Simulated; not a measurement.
# HgO (model cell, started as zinc blende): from the cell to its phonons, part 2 of 2

Task: relax HgO (model cell, started as zinc blende), then find its harmonic phonons.

DFT PBEsol, scalar-relativistic, plane waves, PAW.

So far. Step 3 (Tight relaxation): The forces vanish by symmetry and the pressure is -0.004 GPa, within the tolerances set. The cell now holds 17.54 Å³/atom. Step 4 (Zone-centre response): Before it was imposed, the acoustic sum rule was missed by 5.1e-5 eV/Å². Small misses are needed for a sound result but don't prove that mesh and cutoff are converged. The lowest optical mode is real, 181 cm⁻¹. The relaxed cell has a = 5.196 Å (conventional setting).

The structure was built from a prototype and need not be the compound's stable phase.

## (5) Phonons on a q mesh

Stability and thermal properties need the whole zone. Linear response on a 4×4×4 q mesh gives force constants as far as a supercell of that size would.

Input file input.yaml:

```yaml
crystal:
  lattice:
    - [0.0, 2.5981114436, 2.5981114436]
    - [2.5981114436, 0.0, 2.5981114436]
    - [2.5981114436, 2.5981114436, 0.0]
  atoms:
    - { symbol: Hg, position: [0.0, 0.0, 0.0] }
    - { symbol: O, position: [0.25, 0.25, 0.25] }
kpoints:
  mp_grid: { grid: [12, 12, 12] }
hamiltonian:
  xc: pbesol
scf:
  occupations: { method: methfessel_paxton, width: 0.15 }
output:
  eigenvalues: true
phonons:
  method: dfpt
  qmesh: [4, 4, 4]
  temperatures: { t_max: 1000, t_step: 50 }
  qpath:
    path:
      - [[0.0, 0.0, 0.0], [-0.5, -0.5, 0.0], [-0.375, -0.375, 0.25]]
      - [[-0.375, 0.0, 0.375], [0.0, 0.0, 0.0], [0.0, 0.0, 0.5], [-0.5, -0.25, 0.25], [-0.5, -0.5, 0.0]]
    npoints: 10
```

Launch:

```
dft run input.yaml --threads 4 --pin off --max-ram 7168MiB --backend cpu --events-out ev --progress --plain --runs-dir out
```

Numbers of over 12 decimals in the logs are rounded to 6 here.

The log of the run:

```text
Warning: phonons: the dynamical matrix that this run interpolates holds no multipole term above the dipole-dipole one, and a site of this crystal is no centre of inversion, so its interpolated transverse optical and acoustic branches and sound speeds can stay off near Gamma, and the density of states and the thermodynamics with them. What a run solves at a wave vector of phonons.qpoints, Gamma apart, where the deck admits one, is free of this, and under fd what a larger phonons.supercell samples
[...]
Crystal: 2 atoms, lattice volume = 35.075 Å³
Basis set: ecut = 420 eV, 701 PW (Γ), exchange–correlation on 50×50×50 points (8 copies of the dense FFT grid, shifted against one another)
Bands: 17, of which v1, the nominal top of the filled ones, is band 13 counted from 1 (12 counted from 0)
Symmetry: 24 space group operations
k-points: 72 of 1728 (time reversal used)
[...]
SCF iter   1: F=—  HF=-14226.734987 eV  |F-HF|=—  |Δ(HF+E_count)|=         —  Δρ=1.57e-2  dr2=8.03e-2  ethr=1.77e-3  ⟨swp⟩=5.2  Hψ=5530  notcnv=0
[...]
SCF iter  10: F=-14226.718239 eV  HF=-14226.718239 eV  |F-HF|=5.46e-12  |Δ(HF+E_count)|=  8.73e-11  S|Δr|=    0.00e0  Δρ=1.08e-7  dr2=4.02e-12  ethr=1.00e-12  ⟨swp⟩=4.0  Hψ=5602  notcnv=0
SCF 1 converged in 10 iterations: F = -14226.718239 eV  dr2 = 4.02e-12
[...]
SCF iter   4: F=-14226.718239 eV  HF=-14226.718239 eV  |F-HF|=5.46e-12  |Δ(HF+E_count)|=  3.64e-12  S|Δr|=    0.00e0  Δρ=4.31e-8  dr2=6.88e-13  ethr=1.00e-12  ⟨swp⟩=2.5  Hψ=2605  notcnv=0
SCF 2 converged in 4 iterations: F = -14226.718239 eV  dr2 = 6.88e-13
k-points: 280 of 1728 (irreducible under 4 space group operations, time reversal used)
[...]
SCF iter   5: F=-14226.718403 eV  HF=-14226.718403 eV  |F-HF|=3.64e-12  |Δ(HF+E_count)|=  5.46e-12  Δρ=1.35e-7  dr2=3.68e-12  ethr=1.00e-12  ⟨swp⟩=4.4  Hψ=14079  notcnv=0
WARN: a fill by count may have filled part of one level: at k-index 0 the highest filled band, 9.566786 eV, and the lowest empty band, 9.566786 eV, stand 8.882e-15 eV apart, within the solve's uncertainty, 1.000e-5 eV. If they are one level, whatever splits it, however little, can move the result. A smearing (`scf.occupations.method` with a `width`) well over the split that the run's distortions make, where the deck  [...]
SCF 3 converged in 5 iterations: F = -14226.718403 eV  dr2 = 3.68e-12
NSCF: frozen V_eff on 280 k-points
[...]
phonons: the run's symmetry doesn't show that the Born effective charges vanish, and it interpolates frequencies without the dipole-dipole term. In a polar insulator or semiconductor they then lack LO-TO splitting, and the branches near Gamma, sound speeds, density of states, thermodynamics and thermal conductivity can be off. Where the input admits it, phonons.dielectric: true or phonons.non_analytic_term supplies t [...]
[...]
DFPT response loops at q = (0, 0, 0) (fractional): preconditioner auto → Kerker (q_TF=auto, 2.595 Å⁻¹) (partly filled bands, converged f_vac=0.110); β = 1.00, the filter's whole step (`scf.mixing.beta` (0.50) is not read by the response loops under this deck's `scf.mixing.preconditioner`; to damp them name `kerker` or `kerker_dos`, under which they read `scf.mixing.beta`, and type it under 1.00, their step now; both keys bind the ground state too); Broyden in place of MSR1
[...]
SCF converged after 10 iterations
[...]
Free energy (F): -14226.718239 eV
[...]
Internal energy: -14226.718892 eV  (E = F + TS)
E sigma→0 (E₀):  -14226.718402 eV
Entropy (-TS):   0.000654 eV (0.327 meV/atom)
Fermi energy:    9.576914 eV
[...]
--- Band table (eV; the first three rows and the last of 72) ---
  k-point 0: bands = [... 9 lower, 4.6067, 7.6015, 9.5666, 9.5666, 9.5666, 20.9296, 20.9296, 20.9296]
  k-point 1: bands = [... 9 lower, 4.6015, 7.6152, 9.5230, 9.5230, 9.5964, 20.0817, 20.9720, 20.9720]
  k-point 2: bands = [... 9 lower, 4.5957, 7.5002, 9.3977, 9.3977, 9.8078, 18.5942, 21.0623, 21.0623]
  k-point 71: bands = [... 9 lower, 5.3099, 5.6115, 6.8592, 7.9590, 14.2069, 15.9005, 17.9701, 18.3617]
--- Phonons (Γ-DFPT): 2 representative perturbations + reference (Σ response iterations 6) ---
  ASR residual: 6.110e-5 → 0.000e0 eV/Å²; symmetrization residual: 2.026e-6 eV/Å²
  ASR residual per site (eV/Å²): 1.48e-6 6.11e-5
  Γ frequencies (cm⁻¹): 0.00 0.00 0.00 181.24 181.24 181.24
--- Phonons (arbitrary-q DFPT): 8 irreducible q on the 4×4×4 mesh ---
  q = [0.0000, 0.0000, 0.0000] (star 1, of the zone-centre solve; hermiticity 2.26e-6, symmetrization 1.07e-11): -0.00 -0.00 0.00 181.24 181.24 181.24
  q = [0.0000, 0.0000, 0.2500] (star 8, 2 solved perturbations on 936 of 1728 k-point pairs; hermiticity 1.35e-6, symmetrization 1.17e-12): 2.97 2.97 81.25 246.81 246.81 363.39
[...]
q = [0.0000, 0.2500, 0.2500] (star 6, 4 solved perturbations in 1608 linear systems a pass and spin channel, the states on 510 of 1728 k-point pairs; hermiticity 5.00e-7, symmetrization 3.31e-13): 10.30 10.30 85.38 288.70 288.70 363.39
[...]
sum rule: each row above includes the acoustic sum rule's correction from the zone centre's row sums; it moved no ω² by more than (1.02 cm⁻¹)²
  mesh force constants: q→R imaginary residual 2.06e-18; ASR residual 6.110e-5 → 0.000e0 eV/Å²; symmetrization residual 2.665e-15 eV/Å²
  interpolated dispersion: 62 rows × 6 modes
  density of states and harmonic sums: on the 20×20×20 q-mesh, interpolated from the force constants of a 4×4×4 supercell (no non-analytic term)
  largest difference from the sums on the solved wave vectors: F 8.55e-2 eV, S 9.40e-5 and C_V 8.82e-6 eV/K
  zero-point energy: 0.071108 eV/cell   skipped modes (ω ≤ 0): 59, of them read as no rigid motion or as one in doubt: 56 (1.445e-1 modes/cell left out, lowest -18.37 cm⁻¹)   left out of the sums: 2.41e-2 of the cell's modes: C_V's classical limit lies that fraction below 3 k_B per atom; for a crystal, a wire or a layer, F and S can be off by more, and a phonons.interpolated_qmesh denser along its periods is the remedy for the sampling
```

It took 91 s on 4 threads of AMD EPYC 9R45, shared host; peak memory 2.3 GiB; 5.7 min of CPU time.

This step gave:

| Property | Result |
| --- | --- |
| sum-rule residual before enforcement | 6.11e-5 eV/Å² |
| lowest frequency on the path | -18.37 cm⁻¹ |
| highest frequency on the path or at a solved wavevector | 406.7 cm⁻¹ |
| lowest mode on the q mesh (acoustic modes at Γ apart) | 2.97 cm⁻¹ |

Frequencies (cm⁻¹) solved at each irreducible wavevector; negative means imaginary. Frequencies by wavevector, by row:

```
q in reciprocal lattice units  star  mode 1  mode 2  mode 3  mode 4  mode 5  mode 6
                        0 0 0     1       0       0       0   181.2   181.2   181.2
                     0 0 0.25     8       3       3    81.2   246.8   246.8   363.4
                     0 0 -0.5     4     9.8     9.8   109.4   284.2   284.2   406.7
                  0 0.25 0.25     6    10.3    10.3    85.4   288.7   288.7   363.4
                  0 0.25 -0.5    24    14.5    35.1   108.1   318.4   340.1   394.1
                 0 0.25 -0.25    12     8.3    38.5   101.2   287.8   335.8   387.8
                  0 -0.5 -0.5     3    19.6    19.6   117.2   345.6   345.6   396.3
              0.25 -0.5 -0.25     6    31.4    35.6   111.2   350.2   356.4   389.5
```

Interpolated from a 4×4×4 q mesh. Phonon branches along the path, in cm⁻¹:

```
    point  branch 1  branch 2  branch 3  branch 4  branch 5  branch 6
        Γ         0         0         0       181       181       181
  halfway        10        10        85       289       289       363
        X        20        20       117       346       346       396
  halfway        19        29       116       342       353       394
        U        18        35       112       331       361       392
jump to K        18        35       112       331       361       392
  halfway        -8        36        88       259       302       372
        Γ         0         0         0       181       181       181
  halfway         3         3        81       247       247       363
        L        10        10       109       284       284       407
  halfway        17        32       108       312       335       396
        W        31        36       111       350       356       390
  halfway        27        30       114       348       351       393
        X        20        20       117       346       346       396
```

The phonon branches as a text plot (rows in cm⁻¹):

```
    398 |        ************                 *******************
    380 |       *            ****            *
    362 |      *        ****                *            ****
    345 |         *******   ***  *                     **********
    327 |    **  *       ***   *           *         ****
    309 |       *           *   * **                ***
    292 |   *  *             **           *      ****
    274 |                      * *            ***
    256 |    **                 *   *        *
    238 |  **                    ***     * **
    221 |                         ***     *
    203 | **                        **  **
    185 |**                          ****
    168 |
    150 |
    132 |
    114 |         ***********                  ******************
     97 |       **           ***             **
     79 |    ***                **          *
     61 |   *                     **       *
     44 |  *              *******   *     *              ***
     26 | *      **********      *** *   *         **************
      8 |*     **          *****      ***   **********
    -10 | *****                 ******  ****
         Γ           X  U|K            Γ         L        W     X
```

Tetrahedra on a 20×20×20 mesh, mean over bins of 5 cm-1. Interpolated from a 4×4×4 q mesh. Phonon density of states against wavenumber; read off at these points:

```
wavenumber (cm⁻¹)  phonon density of states (1/cm⁻¹/cell)
              -18                                 0.00186
               -2                                 0.00677
               12                                  0.0523
               28                                  0.0516
               32                                  0.0949
               42                                  8.9e-4
               58                                 0.00175
               72                                 0.00334
               88                                 0.00734
               98                                  0.0155
              108                                  0.0759
              112                                  0.0345
              128                                       0
              142                                       0
              158                                       0
              172                                       0
              188                                  4.2e-4
              202                                 0.00114
              218                                 0.00194
              232                                 0.00303
              248                                 0.00454
              262                                 0.00691
              278                                  0.0114
              292                                  0.0185
              302                                  0.0196
              318                                  0.0215
              332                                  0.0246
              342                                  0.0279
              348                                  0.0240
              362                                 0.00309
              378                                 0.00561
              392                                  0.0940
              408                                 0.00186
```

The partial phonon density of states has structure finer than the step of the table below, so its rows give means over 10 cm⁻¹, whole bins alone (the curve runs from -28.6 to 429 cm⁻¹). Peaks (cm⁻¹: height): Hg 31.8: 0.0693, 106.6: 0.0567; O 342.5: 0.0263, 391.4: 0.0623.

Phonopy on the run's constants, 19x19x19 mesh, Gaussian sigma 3.3 cm-1. Interpolated from a 4×4×4 q mesh. Table of partial phonon density of states by wavenumber; means over each step; values in 1/cm⁻¹/cell:

```
wavenumber (cm⁻¹)       Hg        O
              -20  0.00198   1.3e-4
              -10  0.00860   5.3e-4
                0  0.00780   4.1e-4
               10   0.0368  0.00169
               20   0.0543  0.00221
               30   0.0610  0.00221
               40   0.0230   8.1e-4
               50  0.00133   7.2e-5
               60  0.00186   1.0e-4
               70  0.00292   1.3e-4
               80  0.00482   1.8e-4
               90  0.00884   2.6e-4
              100   0.0264   4.1e-4
              110   0.0455   3.3e-4
              120  0.00539   1.4e-5
              130   1.8e-5        0
              140        0        0
              150        0        0
              160        0        0
              170        0   1.1e-6
              180   7.9e-6   1.3e-4
              190   3.9e-5   4.9e-4
              200   9.3e-5  0.00123
              210   8.5e-5  0.00119
              220   1.5e-4  0.00220
              230   1.6e-4  0.00247
              240   2.4e-4  0.00382
              250   2.5e-4  0.00442
              260   3.4e-4  0.00628
              270   4.3e-4  0.00850
              280   6.2e-4   0.0130
              290   7.5e-4   0.0165
              300   7.9e-4   0.0185
              310   8.0e-4   0.0197
              320   7.9e-4   0.0207
              330   8.4e-4   0.0229
              340   8.9e-4   0.0255
              350   7.5e-4   0.0228
              360   4.1e-4   0.0126
              370   1.2e-4  0.00398
              380   1.8e-4  0.00867
              390   4.6e-4   0.0456
              400   2.9e-4   0.0266
              410   3.5e-5  0.00257
              420        0   6.9e-6
```

Second derivatives of the energy by pair, one row for each kind of neighbour of each atom listed. Each entry sums the pair over the periodic images of the supercell that the q mesh stands for, and in a polar crystal it holds the long-range dipole part too. Force constants by pair, by row:

```
atom  neighbour  distance (Å)  third of the trace (eV/Å²)  along the pair's line (eV/Å²)
 Hg1     itself             0                       5.118                              –
 Hg1          O          2.25                     -0.8126                         -3.095
 Hg1         Hg         3.674                     -0.1631                         -1.114
 Hg1          O         4.308                     -0.0048                         0.2232
 Hg1         Hg         5.196                     -0.0377                        -0.1499
 Hg1          O         5.662                      0.0827                         0.2604
 Hg1         Hg         6.364                     -0.0304                         -0.117
 Hg1          O          6.75                      0.0128                         0.0428
 Hg1          O          6.75                    -1.00e-4                         0.0431
  O2     itself             0                       6.532                              –
  O2         Hg          2.25                     -0.8126                         -3.095
  O2          O         3.674                     -0.3031                        -0.8897
  O2         Hg         4.308                     -0.0048                         0.2232
  O2          O         5.196                    -9.00e-4                        -0.0649
  O2         Hg         5.662                      0.0827                         0.2604
  O2          O         6.364                     -0.0259                        -0.0865
  O2         Hg          6.75                      0.0128                         0.0428
  O2         Hg          6.75                    -1.00e-4                         0.0431
```

Symmetry leaves 8 wavevectors to solve. The lowest mode among them, the acoustic zeros apart, lies at q = (0, 0, 0.25) and is real, 3.0 cm⁻¹. Between them the interpolated path dips to 18i cm⁻¹.

## (6) Another isotope

An isotope changes the mass and not the force constants, so no new electronic calculation is needed; the shifts show which modes move this element.

The same force constants with the mass of O changed from 15.999 to 17.999 u (phonopy, no LO-TO term). Both lists are sorted by frequency; levels can cross, so a row need not hold one and the same mode. Modes under 3 cm⁻¹ are left out. Isotope shifts, by row:

```
          q  rank  natural mass (cm⁻¹)  changed mass (cm⁻¹)
      0 0 0     4                181.2                171.7
      0 0 0     5                181.2                171.7
      0 0 0     6                181.2                171.7
   0 0 0.25     3                81.25                81.08
   0 0 0.25     4                246.8                233.5
   0 0 0.25     5                246.8                233.5
   0 0 0.25     6                363.4                343.4
   0 0 -0.5     1                 9.76                 9.73
   0 0 -0.5     2                 9.76                 9.73
   0 0 -0.5     3                109.4                109.3
   0 0 -0.5     4                284.2                268.7
   0 0 -0.5     5                284.2                268.7
   0 0 -0.5     6                406.7                383.7
0 0.25 0.25     1                 10.3                10.27
0 0.25 0.25     2                 10.3                10.27
0 0.25 0.25     3                85.38                85.22
0 0.25 0.25     4                288.7                272.9
0 0.25 0.25     5                288.7                272.9
0 0.25 0.25     6                363.4                343.2
```

A mode of this element alone would shift by -5.72 %. The highest zone-centre frequency without the field goes from 181.2 to 171.7 cm⁻¹ (-5.3 %). The product of the frequency ratios over all optical modes at Γ is 0.850; the product rule, (m/m′)^(3k/2) (M′/M)^(3/2) with k = 1 such atoms and M the mass of the cell, gives 0.850.

## (7) What came out

* space group after relaxation (within 0.01 Å): F-43m
* volume per atom: 17.5 Å³
* electronic character: no gap on this mesh
* highest optical mode at the zone centre (no LO-TO term): 181 cm⁻¹
* lowest optical zone-centre mode: 181 cm⁻¹
* lowest mode on the q mesh (acoustic modes at Γ apart): 3.0 cm⁻¹
* highest frequency on the path or at a solved wavevector: 407 cm⁻¹
* imaginary modes on the 4×4×4 q mesh: none

In words: No mode is imaginary at the 8 irreducible wavevectors solved, but between them the interpolated path dips to 18.4i cm⁻¹, so stability is not settled. The optical modes at Γ form one degenerate level at 181 cm⁻¹. The highest mode in this list at Γ, 181.2 cm⁻¹, is mostly motion of O (93 % of the kinetic energy). The interpolated path dips to 18i cm⁻¹ between the solved wavevectors, which may come from the interpolation; a denser q mesh would tell. With no gap, or one that is small against the smearing, the frequencies hang on the k mesh and the smearing, most of all near Kohn anomalies. A semilocal functional can close a gap that the real compound would have, so the metallic treatment may be an artefact of the level. Spin-orbit coupling is left out, which can matter for the heavy elements here. The starting cell was built on a prototype and not taken from a measurement, so the phase need not exist. These are harmonic frequencies at zero temperature: anharmonic shifts, linewidths and thermal expansion are left out.

[Logs are printed without paths, hosts, clocks, repeated set-up lines and the standing remarks that a program may print on its own settings, such as how far it seeks lower states.]

[Hosts, paths, dates, database ids (printed as entryN), source tags and the programs' standing remarks are cut or masked in the printed files.]
